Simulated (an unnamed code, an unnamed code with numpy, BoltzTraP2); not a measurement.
# Band extrema and thermoelectric coefficients of ZnPbO2 (invented, CuAu-ordered zincblende type), part 3 of 3

How do electrons and holes move in ZnPbO2 (invented, CuAu-ordered zincblende type)? Find the band edges, their curvature and the transport coefficients against doping.

unnamed code; DFT PBE, scalar-relativistic, plane waves, PAW.

So far, gap on the ground-state mesh (eV): step 3 (rough relaxation) 0.561; step 4 (relaxation) 0.551; step 5 (tighter thresholds) 0.551; step 6 (bands over the whole zone) 0.551; step 7 (effective masses) 0.551.

## Step 9: The same bands in BoltzTraP2

A public code on the same bands checks the own sums.

This step: DFT PBE, scalar-relativistic, plane waves, PAW; rigid bands, constant relaxation time (BoltzTraP2 26.3.1).

Run with:

```sh
$ btp2 -vv -n 2 interpolate -m 5 -e -0.1 -E 0.1 boltztrap.boltztrap
$ btp2 -vv -n 2 integrate interpolation.bt2 300:1000:300
```

It took 3.2 s on 2 threads of Intel Xeon 6975P-C (Granite Rapids), shared host; peak memory 0.57 GiB; 3.6 s of CPU time.

Resolved: 1.6 or more steps of the interpolation mesh to the thermal or Fermi wavevector, and some 400 points in the thermal shell; interpolated between the rows of .condtens and .halltens to the stated doping; y agrees with x. Transport, by row:

```
T (K)  doping (cm^-3, + holes)  mu - E_VBM (eV)  S x (uV/K)  S z (uV/K)  sigma/tau x (1/(Ω m s))  sigma/tau z (1/(Ω m s))  kappa_e/tau x (W/(m K s))  kappa_e/tau z (W/(m K s))  R_H xyz, B along z (cm³/C)  resolved by the mesh
  300                 -1.00e21            1.117       -54.2         -45                  4.80e19                  5.30e19                    3.57e14                    3.76e14                     -0.0061                    no
  300                 -3.00e20           0.9688       -56.7       -25.5                  1.76e19                  2.70e19                    1.43e14                    1.87e14                     -0.0208                    no
  300                 -1.00e20           0.8054       -48.3       -35.3                  6.61e18                  1.30e19                    5.02e13                    8.08e13                     -0.0635                    no
  300                 -3.00e19            0.667       -86.8       -65.5                  2.08e18                  4.71e18                    1.47e13                    2.69e13                      -0.214                    no
  300                 -1.00e19           0.6012      -150.1      -165.2                  7.58e17                  1.55e18                    4.53e12                    8.66e12                      -0.611                    no
  300                 -1.00e18           0.5218      -329.5      -314.6                  7.88e16                  1.71e17                    4.32e11                    1.13e12                       -6.05                    no
  300                  1.00e18           0.0882       501.6       504.2                  2.86e16                  1.72e16                    1.71e11                    1.01e11                        6.48                   yes
  300                  1.00e19           0.0255       307.5       309.2                  2.85e17                  1.72e17                    1.72e12                    1.02e12                       0.647                   yes
  300                  3.00e19          -0.0097       220.7       222.3                  8.59e17                  5.21e17                    5.14e12                    3.06e12                       0.213                   yes
  300                  1.00e20          -0.0618       133.9       133.4                  2.91e18                  1.79e18                    1.73e13                    9.91e12                      0.0615                    no
  300                  3.00e20          -0.1379        69.8        62.1                  8.08e18                  4.79e18                    5.42e13                    3.14e13                      0.0209                   yes
  300                  1.00e21          -0.2882        37.9        22.1                  2.22e19                  1.12e19                    1.58e14                    7.62e13                     0.00631                   yes
  600                 -1.00e21            1.097         -90       -70.6                  4.74e19                  5.07e19                    7.34e14                    7.61e14                    -0.00608                   yes
  600                 -3.00e20           0.9389       -99.9       -69.5                  1.73e19                  2.43e19                    3.08e14                    3.89e14                     -0.0207                    no
  600                 -1.00e20           0.7854      -105.5       -84.6                  6.55e18                  1.15e19                    1.10e14                    1.64e14                     -0.0626                    no
  600                 -3.00e19           0.6461      -158.8        -142                  2.08e18                  4.12e18                    2.93e13                    5.01e13                       -0.21                    no
  600                 -1.00e19            0.562      -236.4      -225.6                  7.16e17                  1.46e18                    9.31e12                    1.58e13                      -0.624                    no
  600                 -1.00e18           0.4308      -414.2      -411.6                  7.51e16                  1.54e17                    1.56e12                    2.01e12                       -5.96                    no
  600                  1.00e18           0.2295       521.8         369                  2.96e16                  2.00e16                    1.95e12                    3.09e12                        4.73                   yes
  600                  1.00e19           0.1097       398.1       389.8                  2.74e17                  1.63e17                    3.16e12                    1.97e12                       0.632                   yes
  600                  3.00e19           0.0488       306.2       299.1                  8.18e17                  4.86e17                    9.03e12                    4.97e12                       0.211                   yes
  600                  1.00e20           -0.027         209       200.5                  2.68e18                  1.58e18                    3.03e13                    1.64e13                      0.0631                   yes
  600                  3.00e20          -0.1182       131.1       119.9                  7.57e18                  4.32e18                    9.27e13                    5.08e13                      0.0212                   yes
  600                  1.00e21          -0.2666        75.1        66.8                  2.06e19                  1.03e19                    2.87e14                    1.74e14                     0.00659                   yes
  900                 -1.00e21            1.067      -127.6       -96.2                  4.59e19                  4.81e19                    1.08e15                    1.07e15                    -0.00604                   yes
  900                 -3.00e20           0.8944      -151.5      -109.9                  1.64e19                  2.20e19                    4.63e14                    5.41e14                     -0.0209                   yes
  900                 -1.00e20           0.7431      -174.5      -137.2                  6.15e18                  1.00e19                    1.79e14                    2.29e14                     -0.0632                    no
  900                 -3.00e19           0.6016      -234.6      -204.1                  1.97e18                  3.58e18                    5.49e13                    7.29e13                       -0.21                   yes
  900                 -1.00e19           0.5004      -303.4      -282.9                  6.97e17                  1.30e18                    2.48e13                    2.83e13                      -0.599                   yes
  900                 -1.00e18           0.3787      -254.1      -347.5                  1.93e17                  3.24e17                    3.22e13                    2.31e13                       -1.69                    no
  900                  1.00e18           0.3342       -71.6      -290.2                  1.49e17                  2.08e17                    3.93e13                    3.07e13                       -1.34                    no
  900                  1.00e19           0.2187       374.6       228.4                  2.72e17                  1.85e17                    2.46e13                    3.38e13                       0.422                   yes
  900                  3.00e19           0.1329       355.8         330                  7.34e17                  4.32e17                    1.96e13                    2.11e13                       0.209                   yes
  900                  1.00e20           0.0306       266.2       261.1                  2.37e18                  1.36e18                    4.30e13                    3.16e13                      0.0659                   yes
  900                  3.00e20          -0.0779       184.5       183.9                  6.68e18                  3.74e18                    1.22e14                    8.79e13                      0.0223                   yes
  900                  1.00e21          -0.2299       117.1       135.3                  1.83e19                  9.85e18                    3.68e14                    2.98e14                     0.00694                   yes
```

Where its mesh resolves the carriers it lies within 5 µV/K of the own sums, in the mean over directions.

## Step 10: Outcome

```yaml
gap: 0.551 eV, indirect
valence_band_maximum: A
conduction_band_minimum: Z
electron_masses_m: 0.153, 0.354, 0.354
hole_masses_m: 0.914, 0.914, 1.48
seebeck_coefficient_at_300_k_p_type_1e19_cm_minus3_x_y_z: 307, 307, 305 µV/K
```

What this shows: ZnPbO2 (invented, CuAu-ordered zincblende type) has an indirect gap of 0.55 eV at this level, from A to Z, with conductivity masses of 0.25 mₑ (from the curvature) for electrons and 1.1 mₑ for holes. The conduction valley is anisotropic: its heaviest mass is 2.3 times its lightest. At 1e20 cm⁻³ and 300 K the power factor over τ is larger for holes, by a factor of 2.8; equal relaxation times are assumed, which favours heavy bands. At low doping and high temperature, carriers excited across this gap cut the Seebeck coefficient and raise the Lorenz number. BoltzTraP2 and the finer own interpolation differ by 1 µV/K in the median over 21 shared points, 4 at most. Between 1e17 and 1e18 cm⁻³ the Seebeck coefficient of holes falls by 198 µV/K, the (k/e) ln 10 = 198 µV/K a decade of a non-degenerate gas. The Lorenz number goes from 1.83 there (1.86 for one parabolic band at constant τ) to 2.35 at 1e21 cm⁻³, near the degenerate limit of 2.44, in 1e-8 V²/K². Semilocal functionals usually give gaps that are too small, and light masses that are too light along with them. Spin–orbit coupling is left out, which can shift and split bands of the heavier elements. The structure was built on a prototype and is not known to exist; its stability against other structures was not tested. Heavy hole masses rest on level differences of a few meV, which the changing plane-wave count disturbs at this cutoff; they can be off by a quarter.

[Launcher and loader lines and one remark on files are left out of these logs.]

[Logs are printed without paths, hosts, clocks, repeated set-up lines and the standing remarks that a program may print on its own settings, such as how far it seeks lower states.]

[Hosts, paths, dates, database ids (printed as entryN), source tags and the programs' standing remarks are cut or masked in the printed files.]
